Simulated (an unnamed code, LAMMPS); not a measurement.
**A faulty run on glassy 65SiO2-8Al2O3-28SrO (mol %) (115 atoms)**

Program: the unnamed code. The cell: 26 Si, 6 Al, 11 Sr and 72 O.

The input, input.yaml:

```yaml
crystal:
  lattice:
    - [11.76629, 0.0, 0.0]
    - [0.0, 11.76629, 0.0]
    - [0.0, 0.0, 11.76629]
  atoms:
    - { symbol: Si, position: [0.37651, 0.83976, 0.31842] }
    - { symbol: Si, position: [0.01188, 0.71958, 0.92316] }
    - { symbol: Si, position: [0.36412, 0.26615, 0.25908] }
    - { symbol: Si, position: [0.52111, 0.42807, 0.53276] }
    - { symbol: Si, position: [0.16045, 0.52939, 0.03234] }
    - { symbol: Si, position: [0.75528, 0.4067, 0.43722] }
    - { symbol: Si, position: [0.10434, 0.82244, 0.28888] }
    - { symbol: Si, position: [0.89893, 0.60576, 0.53047] }
    - { symbol: Si, position: [0.70936, 0.59684, 0.25909] }
    - { symbol: Si, position: [0.27876, 0.12718, 0.47485] }
    - { symbol: Si, position: [0.75875, 0.61961, 0.88107] }
    - { symbol: Si, position: [0.00996, 0.0632, 0.87135] }
    - { symbol: Si, position: [0.54858, 0.68073, 0.44964] }
    - { symbol: Si, position: [0.27562, 0.968, 0.86022] }
    - { symbol: Si, position: [0.28043, 0.52728, 0.27692] }
    - { symbol: Si, position: [0.72013, 0.9479, 0.23095] }
    - { symbol: Si, position: [0.47876, 0.57635, 0.12736] }
    - { symbol: Si, position: [0.07011, 0.95986, 0.52217] }
    [... 91 atom lines left out ...]
    - { symbol: O, position: [0.31338, 0.91096, 0.97432] }
    - { symbol: O, position: [0.23483, 0.49346, 0.93053] }
    - { symbol: O, position: [0.3739, 0.111, 0.57094] }
    - { symbol: O, position: [0.69031, 0.64224, 0.76196] }
    - { symbol: O, position: [0.71063, 0.95667, 0.36282] }
    - { symbol: O, position: [0.40431, 0.5837, 0.24051] }
kpoints:
  mp_grid: { grid: [1, 1, 1] }
hamiltonian:
  xc: gga
scf:
  occupations: { method: gaussian, width: 0.05 }
  max_iter: 75
output:
  forces: true
```

Run with:

```
$ dft run input.yaml --threads 4 --pin off --max-ram 8192MiB --backend cpu --events-out ev --progress --plain --runs-dir out
```

Output:

```text
Error: YAML parse error: error: line 125 column 7: hamiltonian.xc: unknown variant `gga`, expected one of `lda`, `lda-pw`, `pw92`, `pbe`, `pbesol`, `rpbe`, `revpbe`, `blyp`, `pbe0`, `revpbe0`, `b3lyp`, `b3lyp5`, `hse06`, `wpbeh`, `hiss`, `lc_wpbe`, `cam_b3lyp`, `hf`, `r2scan`, `r2scanh`, `r2scan0`, `r2scan50`
   --> <input>:125:7
    |
123 |   mp_grid: { grid: [1, 1, 1] }
124 | hamiltonian:
125 |   xc: gga
    |       ^ hamiltonian.xc: unknown variant `gga`, expected one of `lda`, `lda-pw`, `pw92`, `pbe`, `pbesol`, `rpbe`, `revpbe`, `blyp`, `pbe0`, `revpbe0`, `b3lyp`, `b3lyp5`, `hse06`, `wpbeh`, `hiss`, `lc_wpbe`, `cam_b3lyp`, `hf`, `r2scan`, `r2scanh`, `r2scan0`, `r2scan50`
126 | scf:
127 |   occupations: { method: gaussian, width: 0.05 }
    |
```

The job ended after 0.03 s (4 threads of Intel Xeon Platinum 8488C (Sapphire Rapids), shared host; peak memory 0.028 GiB).

Q: Name the fault and the fix.

An unknown functional: hamiltonian.xc = "gga".

The fix is to type the functional by a name that the program lists.

The program refused it before any cycle.

[Logs are printed without paths, hosts, clocks, repeated set-up lines and the standing remarks that a program may print on its own settings, such as how far it seeks lower states.]

[Hosts, paths, dates, database ids (printed as entryN), source tags and the programs' standing remarks are cut or masked in the printed files.]
